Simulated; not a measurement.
# The stack of H-SiSi-F chair under 1T-HfS2, shifted by a third of the diagonal between two gates, part 2 of 3

How do the bands of the stack of H-SiSi-F chair under 1T-HfS2, shifted by a third of the diagonal follow a displacement field between two gates?

Plane-wave DFT, PBE-D3(BJ), built-in PAW.

So far. Step 2 (Relaxation): The lattice constant a goes from 3.652 to 3.738 Å.

## (3) Gated layer, displacement field 0

The slab is cut off from its images along the normal. Two sheets of opposite charge stand for the gates, so the stack stays neutral in a displacement field; barriers ahead of the sheets keep electrons from leaking to them. The uncharged case sets the zero.

The cell differs from the one that the last finished run ended in (c 50.402 → 48.599 Å).

Contents of input.yaml:

```yaml
crystal:
  lattice:
    - [3.738173758, 0.0, 0.0]
    - [-1.869086879, 3.2373534382, 0.0]
    - [0.0, 0.0, 48.5988762103]
  atoms:
    - { symbol: F, position: [0.6666666667, 0.3333333333, 0.4084456586] }
    - { symbol: Si, position: [0.6666666667, 0.3333333333, 0.4417299176] }
    - { symbol: Si, position: [0.3333333333, 0.6666666667, 0.4580211157] }
    - { symbol: H, position: [0.3333333333, 0.6666666667, 0.4887793461] }
    - { symbol: S, position: [0.0, 0.0, 0.533873128] }
    - { symbol: Hf, position: [0.3333333333, 0.6666666667, 0.562821185] }
    - { symbol: S, position: [0.6666666667, 0.3333333333, 0.5915543414] }
  periodic: [true, true, false]
  symmetry: { detect: true }
kpoints:
  mp_grid: { grid: [24, 24, 1] }
  band_path:
    path: [[0, 0, 0], [0.5, 0, 0], [0.33333333, 0.33333333, 0], [0, 0, 0]]
    npoints: 16
hamiltonian:
  xc: pbe
  dispersion: d3bj
scf:
  occupations: { method: fermi_dirac, width: 0.02585 }
  convergence: { dr2_threshold: 1.0e-10 }
output:
  forces: true
  eigenvalues: true
  dos: { projected: true, e_range: [-3, 3], de: 0.01 }
  write_potential: true
  write_density: true
  volumetric_format: npy
  elf: true
external_charges:
  - { charge: 0, barrier: 10, axis: 3, height: 31.249, sigma: 0.25 }
  - { charge: 0, barrier: 10, axis: 3, height: 17.35, sigma: 0.25 }
```

Started as:

```
$ dft run input.yaml --threads 4 --pin off --max-ram 6144MiB --backend cpu --events-out ev --progress --plain --runs-dir out
```

Numbers of over 12 decimals in the logs are rounded to 6 here.

The log of the run:

```text
[...]
Crystal: 7 atoms, lattice volume = 588.133 Å³
Basis set: ecut = 420 eV, 11551 PW (Γ), exchange–correlation on 50×50×720 points (8 copies of the dense FFT grid, shifted against one another)
Bands: 34, of which v1, the nominal top of the filled ones, is band 27 counted from 1 (26 counted from 0)
Symmetry: 6 space group operations
[...]
k-points: 61 of 576 (time reversal used)
[...]
SCF iter   1: F=—  HF=-19627.694505 eV  |F-HF|=—  |Δ(HF+E_count)|=         —  Δρ=1.56e-3  dr2=6.31e-2  ethr=1.77e-3  ⟨swp⟩=14.8  Hψ=17094  notcnv=0  defer=7
[...]
SCF iter  12: F=-19627.684701 eV  HF=-19627.684701 eV  |F-HF|=6.80e-10  |Δ(HF+E_count)|=   3.71e-9  Δρ=7.12e-8  dr2=4.74e-11  ethr=1.00e-12  ⟨swp⟩=23.5  Hψ=19882  notcnv=0
SCF 1 converged in 12 iterations: F = -19627.684701 eV  dr2 = 4.74e-11
[...]
NSCF: frozen V_eff on 49 k-points
[...]
SCF converged after 12 iterations
Free energy (F): -19627.684701 eV
[...]
Internal energy: -19627.682634 eV  (E = F + TS)
E sigma→0 (E₀):  -19627.683668 eV
Entropy (-TS):   -0.002067 eV (-0.295 meV/atom)
Fermi energy:    -5.712712 eV
[...]
--- Forces (eV/Å), atoms and charges each counted from 1 ---
  atom   1  F     -0.00000000    -0.00000000     0.00655492
  atom   2  Si     0.00000000     0.00000000     0.01079098
  atom   3  Si     0.00000000    -0.00000000    -0.01346987
  atom   4  H      0.00000000    -0.00000000     0.00219408
  atom   5  S      0.00000000     0.00000000     0.00791989
  atom   6  Hf    -0.00000000    -0.00000000    -0.01977185
  atom   7  S      0.00000000    -0.00000000    -0.08368726
  external charge   1     0.00000000     0.00000000     0.09665645
  external charge   2     0.00000000     0.00000000    -0.00719899
  max |Σ_I F_I| component, the external charges' with the atoms': 1.17e-5 eV/Å
--- Band table (eV; the first three rows and the last of 61) ---
  k-point 0: bands = [... 23 lower, -7.2969, -7.2969, -5.6361, -5.6361, -5.1634, -5.1634, -4.3107, -4.0974, ... 3 higher]
  k-point 1: bands = [... 23 lower, -7.4240, -7.3464, -5.8263, -5.6808, -5.1417, -5.1014, -4.2630, -4.0035, ... 3 higher]
  k-point 2: bands = [... 23 lower, -7.6025, -7.4763, -6.2708, -5.8030, -5.1215, -4.9350, -4.1328, -3.8233, ... 3 higher]
  k-point 60: bands = [... 23 lower, -9.1140, -8.8417, -8.8312, -8.5143, -4.5990, -3.6432, -3.5977, -2.4709, ... 3 higher]
```

The job ended after 55 s (4 threads of Arm Neoverse V2, shared host; peak memory 1.6 GiB; 3.6 min of CPU time).

This step gave:

* energy at zero smearing: -19627.6837 eV
* potential beyond the upper barrier and gate, less the barrier, from the Fermi level: 4.832 eV

Running mean over a fixed 2.6 Å (it still follows the layers) of the planar mean; beyond a gate it holds the 10 eV model barrier. Electron's electrostatic potential energy less the Fermi level against z:

```
z (Å)  electron's electrostatic potential energy less the Fermi level (eV)
    4                                                                 16.6
    5                                                                 16.6
    6                                                                 16.6
    7                                                                 16.6
    8                                                                 16.6
    9                                                                 16.6
   10                                                                 16.6
   11                                                                 16.6
   12                                                                 16.6
   13                                                                 16.6
   14                                                                 16.6
   15                                                                 16.6
   16                                                                 16.3
   17                                                                 13.0
   18                                                                 8.92
   19                                                                 4.44
   20                                                                 1.00
   21                                                                -4.98
   22                                                                -6.63
   23                                                                -2.88
   24                                                                 2.10
   25                                                               0.0851
   26                                                                -4.57
   27                                                                -8.23
   28                                                                -7.75
   29                                                                -2.85
   30                                                                 2.43
   31                                                                 8.67
   32                                                                 12.8
   33                                                                 14.8
   34                                                                 14.8
   35                                                                 14.8
   36                                                                 14.8
   37                                                                 14.8
   38                                                                 14.8
   39                                                                 14.8
   40                                                                 14.8
   41                                                                 14.8
   42                                                                 14.8
   43                                                                 14.8
   44                                                                 14.8
```

The density of states has structure finer than the step of the table below, so its rows give means over 0.2 eV, whole bins alone (the curve runs from -3 to 2 eV). Peaks (eV: height): -2.62: 7.61, -1.98: 3.54, -1.90: 3.54, -1.81: 6.20, 0.60: 3.65, 1.10: 3.72, 1.99: 5.93.

Table of density of states by energy, zero at the Fermi level; means over each step:

```
energy (eV)  density of states (states/eV a cell)
       -2.8                                  4.38
       -2.6                                  5.55
       -2.4                                  3.27
       -2.2                                  2.71
       -2.0                                  2.86
       -1.8                                  3.31
       -1.6                                  1.67
       -1.4                                  1.49
       -1.2                                 0.953
       -1.0                                 0.753
       -0.8                                 0.624
       -0.6                                 0.541
       -0.4                                 0.467
       -0.2                                 0.403
        0.0                                 0.918
        0.2                                  1.45
        0.4                                  1.68
        0.6                                  2.59
        0.8                                  2.30
        1.0                                  2.35
        1.2                                 0.883
        1.4                                  1.05
        1.6                                  1.60
        1.8                                  2.33
```

Projected DOS per atom over height of the atomic layer and energy from the Fermi level. Layers: F Si Si H S Hf S from below.

Values in states/eV, 22 rows by 7 columns, each cell a mean:
```
0.02 0.19 0.10 0.06 0.30 1.99 0.29
0.01 0.05 0.02 0.02 0.20 1.20 0.20
0.00 0.00 0.00 0.00 0.13 0.81 0.13
0.00 0.00 0.00 0.00 0.08 0.79 0.08
0.00 0.00 0.01 0.00 0.16 1.78 0.16
0.00 0.00 0.01 0.00 0.18 1.91 0.19
0.00 0.00 0.01 0.00 0.18 1.82 0.19
0.00 0.00 0.01 0.00 0.15 1.16 0.16
0.01 0.07 0.09 0.00 0.10 0.75 0.11
0.02 0.16 0.21 0.00 0.00 0.00 0.00
0.02 0.18 0.24 0.00 0.00 0.00 0.00
0.03 0.22 0.28 0.00 0.00 0.00 0.00
0.04 0.25 0.34 0.00 0.00 0.00 0.00
0.06 0.31 0.42 0.00 0.00 0.00 0.00
0.09 0.44 0.60 0.00 0.01 0.00 0.01
0.11 0.49 0.67 0.00 0.11 0.00 0.10
0.10 0.36 0.51 0.01 1.04 0.04 1.02
0.10 0.33 0.48 0.01 0.93 0.10 0.90
0.11 0.30 0.46 0.01 0.84 0.16 0.82
0.13 0.29 0.49 0.02 1.13 0.24 1.15
0.23 0.34 0.68 0.14 1.98 0.35 2.04
0.34 0.36 0.79 0.27 1.14 0.34 0.80
```
Columns: height of the atomic layer (Å) from 19.9 to 28.7 (not evenly spaced); rows upwards: energy from the Fermi level (eV) from -2.98 to 1.97.

Electronic bands along the path, in eV, zero at the Fermi level:

```
  point  band 24  band 25  band 26  band 27  band 28  band 29  band 30  band 31
      Γ    -1.58    -1.58     0.08     0.08     0.55     0.55     1.40     1.62
halfway    -2.66    -2.43    -1.82    -0.84     0.31     1.73     2.16     2.23
      M    -3.14    -2.65    -2.63    -1.41     0.00     1.95     2.26     2.35
halfway    -3.24    -3.16    -2.69    -2.47     0.69     2.07     2.25     3.00
      K    -3.40    -3.13    -3.12    -2.80     1.11     2.07     2.12     3.24
halfway    -2.98    -2.74    -1.92    -1.63     0.94     1.25     2.47     2.70
      Γ    -1.58    -1.58     0.08     0.08     0.55     0.55     1.40     1.62
```

Force by atom:

```
atom  x (eV/Å)  y (eV/Å)  z (eV/Å)    size
  F1    0.0000    0.0000    0.0066  0.0066
 Si2    0.0000    0.0000    0.0108  0.0108
 Si3    0.0000    0.0000   -0.0135  0.0135
  H4    0.0000    0.0000    0.0022  0.0022
  S5    0.0000    0.0000    0.0079  0.0079
 Hf6    0.0000    0.0000   -0.0198  0.0198
  S7    0.0000    0.0000   -0.0837  0.0837
```

Valence density in the ca plane at fractional y = 0.333, with atoms of F and Si and S within 0.2 Å of it. It is the smooth field of the valence electrons, not physical close to the nuclei.

Ten steps, logarithmic in the rise over the least value, from '0' (0.00 × 1e0 e/Å³) to '9' (9.94 × 1e0 e/Å³), each cell a mean:
```
01222222333210000011221122344321000000000000
02566432333110000000111123455432000000000000
14799642222100000000001124544542100000000000
14899642122100000000001124544542100000000000
02576432333210000000111123455532000000000000
01233223333210000011111123344321000000000000
00011112332211000012222222222210000000000000
00000011222211100123333332211100000000000000
00000011222211100123333332111000000000000000
00000012232211000112332222222110000000000000
```
Columns run along c (16.0 Å, from fractional 0.38 to 0.71 of the cell), rows up along a (3.7 Å). Atoms in or near the plane, at fractional coordinates: F at (0.41, 0.67), Si at (0.44, 0.67), S at (0.59, 0.67).

Electrostatic potential energy in the ca plane at fractional y = 0.333, with atoms of F and Si and S within 0.2 Å of it. With pseudopotentials it is smooth inside the atoms' cores, unlike the true potential.

Values in eV, 6 rows by 16 columns, each cell a mean:
```
  0  -7 -17 -15  -4  -1  -2  -4  -6 -12 -18  -3   2   9   9   9
 -9 -41 -37 -35  -4  -1  -1  -2  -4 -25 -39  -6   2   9   9   9
 -6 -32 -33 -31  -4  -1  -1  -3  -4 -22 -36  -5   2   9   9   9
  0  -3 -10 -10  -4  -2  -2  -4  -8 -10 -10  -2   2   9   9   9
  1  -1  -4  -8  -5  -2  -3  -8 -14 -11  -3  -1   2   9   9   9
  1  -1  -4  -7  -5  -2  -3  -7 -12 -10  -4  -1   2   9   9   9
```
Columns run along c (16.0 Å, from fractional 0.38 to 0.71 of the cell; values clipped at the 3rd and 97th percentile), rows up along a (3.7 Å). Atoms in or near the plane, at fractional coordinates: F at (0.41, 0.67), Si at (0.44, 0.67), S at (0.59, 0.67).

ELF in the ca plane at fractional y = 0.333, with atoms of F and Si and S within 0.2 Å of it. It is the smooth field of the valence electrons, not physical close to the nuclei.

Values, 6 rows by 16 columns, each cell a mean:
```
0.00 0.00 0.00 0.00 0.00 0.02 0.38 0.59 0.41 0.81 0.28 0.03 0.14 0.35 0.17 0.65
0.00 0.00 0.00 0.00 0.00 0.04 0.59 0.71 0.39 0.39 0.16 0.01 0.01 0.05 0.24 0.68
0.00 0.00 0.00 0.00 0.00 0.03 0.56 0.74 0.38 0.53 0.19 0.01 0.03 0.09 0.21 0.72
0.00 0.00 0.00 0.00 0.00 0.01 0.26 0.41 0.42 0.83 0.32 0.07 0.22 0.50 0.17 0.51
0.00 0.00 0.00 0.00 0.00 0.00 0.02 0.03 0.32 0.65 0.38 0.21 0.42 0.77 0.24 0.12
0.00 0.00 0.00 0.00 0.00 0.00 0.05 0.08 0.36 0.73 0.37 0.17 0.39 0.72 0.22 0.19
```
Columns run along c (16.0 Å, from fractional 0.26 to 0.59 of the cell), rows up along a (3.7 Å). Atoms in or near the plane, at fractional coordinates: F at (0.41, 0.67), Si at (0.44, 0.67).

There is no gap.

## (4) Gated layer, displacement field 0.543 V/nm

Edit input.yaml of step 3 so:

```diff
@@ -29,3 +29,2 @@
   eigenvalues: true
-  dos: { projected: true, e_range: [-3, 3], de: 0.01 }
   write_potential: true
@@ -33,5 +32,6 @@
   volumetric_format: npy
-  elf: true
 external_charges:
   - { charge: 0, barrier: 10, axis: 3, height: 31.249, sigma: 0.25 }
+  - { charge: -0.003631, axis: 3, height: 32.749, sigma: 0.33 }
   - { charge: 0, barrier: 10, axis: 3, height: 17.35, sigma: 0.25 }
+  - { charge: 0.003631, axis: 3, height: 15.85, sigma: 0.33 }
```

The log of the run:

```text
[...]
Crystal: 7 atoms, lattice volume = 588.133 Å³
Basis set: ecut = 420 eV, 11551 PW (Γ), exchange–correlation on 50×50×720 points (8 copies of the dense FFT grid, shifted against one another)
Bands: 34, of which v1, the nominal top of the filled ones, is band 27 counted from 1 (26 counted from 0)
Symmetry: 6 space group operations
[...]
k-points: 61 of 576 (time reversal used)
[...]
SCF iter   1: F=—  HF=-19629.666699 eV  |F-HF|=—  |Δ(HF+E_count)|=         —  Δρ=3.19e-2  dr2=6.93e0  ethr=3.10e-3  ⟨swp⟩=15.0  Hψ=17380  notcnv=0  defer=1
[...]
SCF iter  14: F=-19627.690368 eV  HF=-19627.690368 eV  |F-HF|=1.15e-9  |Δ(HF+E_count)|=   1.03e-8  Δρ=6.40e-8  dr2=1.89e-11  ethr=1.00e-12  ⟨swp⟩=26.3  Hψ=21911  notcnv=0
SCF 1 converged in 14 iterations: F = -19627.690368 eV  dr2 = 1.89e-11
[...]
SCF converged after 14 iterations
Free energy (F): -19627.690368 eV
[...]
Internal energy: -19627.688418 eV  (E = F + TS)
E sigma→0 (E₀):  -19627.689393 eV
Entropy (-TS):   -0.001950 eV (-0.279 meV/atom)
Fermi energy:    -5.678682 eV
[...]
--- Forces (eV/Å), atoms and charges each counted from 1 ---
  atom   1  F      0.00000000    -0.00000000    -0.02212580
  atom   2  Si     0.00000000     0.00000000     0.04894678
  atom   3  Si     0.00000000    -0.00000000    -0.02165921
  atom   4  H      0.00000000    -0.00000000     0.00112765
  atom   5  S      0.00000000     0.00000000     0.00415601
  atom   6  Hf     0.00000000    -0.00000000    -0.00533629
  atom   7  S      0.00000000    -0.00000000    -0.09311460
  external charge   1     0.00000000     0.00000000     0.09532721
  external charge   2     0.00000000     0.00000000    -0.00009884
  external charge   3     0.00000000     0.00000000    -0.00733326
  external charge   4     0.00000000     0.00000000     0.00009850
  max |Σ_I F_I| component, the external charges' with the atoms': 1.18e-5 eV/Å
--- Band table (eV; the first three rows and the last of 61) ---
  k-point 0: bands = [... 23 lower, -7.2579, -7.2579, -5.6133, -5.6133, -5.1261, -5.1261, -4.2733, -4.0791, ... 3 higher]
  k-point 1: bands = [... 23 lower, -7.3851, -7.3074, -5.8037, -5.6580, -5.1043, -5.0641, -4.2251, -3.9858, ... 3 higher]
  k-point 2: bands = [... 23 lower, -7.5621, -7.4374, -6.2484, -5.7804, -5.0840, -4.8976, -4.0945, -3.8062, ... 3 higher]
  k-point 60: bands = [... 23 lower, -9.0849, -8.8004, -8.7972, -8.4851, -4.5615, -3.6060, -3.5592, -2.4487, ... 3 higher]
```

It took 60 s on 4 threads; peak memory 1.5 GiB.

Numbers from this step:

- energy at zero smearing: -19627.6894 eV
- potential beyond the upper barrier and gate, less the barrier, from the Fermi level: 5.008 eV

The electronic bands at the labelled points (eV, zero at the Fermi level):

```
  point  band 24  band 25  band 26  band 27  band 28  band 29  band 30  band 31
      Γ    -1.58    -1.58     0.07     0.07     0.55     0.55     1.41     1.60
halfway    -2.67    -2.43    -1.81    -0.86     0.31     1.74     2.14     2.23
      M    -3.15    -2.65    -2.62    -1.42     0.00     1.94     2.27     2.36
halfway    -3.24    -3.16    -2.68    -2.49     0.70     2.08     2.25     2.99
      K    -3.41    -3.12    -3.12    -2.81     1.12     2.07     2.12     3.23
halfway    -2.97    -2.76    -1.91    -1.64     0.94     1.26     2.47     2.69
      Γ    -1.58    -1.58     0.07     0.07     0.55     0.55     1.41     1.60
```

Force by atom:

```
atom  x (eV/Å)  y (eV/Å)  z (eV/Å)    size
  F1    0.0000    0.0000   -0.0221  0.0221
 Si2    0.0000    0.0000    0.0489  0.0489
 Si3    0.0000    0.0000   -0.0217  0.0217
  H4    0.0000    0.0000    0.0011  0.0011
  S5    0.0000    0.0000    0.0042  0.0042
 Hf6    0.0000    0.0000   -0.0053  0.0053
  S7    0.0000    0.0000   -0.0931  0.0931
```

There is no gap.

Of the bands kept, 2 cross the Fermi level on this path.

## (5) Gated layer, displacement field 1.09 V/nm

Edit input.yaml of step 4 so:

```diff
@@ -34,4 +34,4 @@
   - { charge: 0, barrier: 10, axis: 3, height: 31.249, sigma: 0.25 }
-  - { charge: -0.003631, axis: 3, height: 32.749, sigma: 0.33 }
+  - { charge: -0.007261, axis: 3, height: 32.749, sigma: 0.33 }
   - { charge: 0, barrier: 10, axis: 3, height: 17.35, sigma: 0.25 }
-  - { charge: 0.003631, axis: 3, height: 15.85, sigma: 0.33 }
+  - { charge: 0.007261, axis: 3, height: 15.85, sigma: 0.33 }
```

The log of the run:

```text
[...]
Crystal: 7 atoms, lattice volume = 588.133 Å³
Basis set: ecut = 420 eV, 11551 PW (Γ), exchange–correlation on 50×50×720 points (8 copies of the dense FFT grid, shifted against one another)
Bands: 34, of which v1, the nominal top of the filled ones, is band 27 counted from 1 (26 counted from 0)
Symmetry: 6 space group operations
[...]
k-points: 61 of 576 (time reversal used)
[...]
--- Band table (eV; the first three rows and the last of 61) ---
  k-point 0: bands = [... 23 lower, -7.2190, -7.2190, -5.5907, -5.5907, -5.0889, -5.0889, -4.2362, -4.0608, ... 3 higher]
  k-point 1: bands = [... 23 lower, -7.3462, -7.2685, -5.7812, -5.6354, -5.0671, -5.0268, -4.1873, -3.9682, ... 3 higher]
  k-point 2: bands = [... 23 lower, -7.5217, -7.3986, -6.2262, -5.7579, -5.0466, -4.8603, -4.0563, -3.7892, ... 3 higher]
  k-point 60: bands = [... 23 lower, -9.0562, -8.7693, -8.7527, -8.4555, -4.5240, -3.5688, -3.5209, -2.4267, ... 3 higher]
[key lines of the parts left out:]
SCF converged after 14 iterations
Free energy (F): -19627.694584 eV
Fermi energy:    -5.645124 eV
```

Wall time 60 s (4 threads); peak memory 1.5 GiB.

There is no gap.

(Part 2 of 3 ends here.)

[Logs are printed without paths, hosts, clocks, repeated set-up lines and the standing remarks that a program may print on its own settings, such as how far it seeks lower states.]

[Hosts, paths, dates, database ids (printed as entryN), source tags and the programs' standing remarks are cut or masked in the printed files.]

[Maps of the electrostatic potential energy from the program leave out the sawtooth potential of an applied field or a dipole correction, so their vacuum need not be flat; planar profiles and work functions include it.]

[The density of states shown here was stored with 400 of the rows of the run's finer table, so its peaks can read low, often by over a quarter, or be missed, and its means over a window can be off by a tenth or more.]
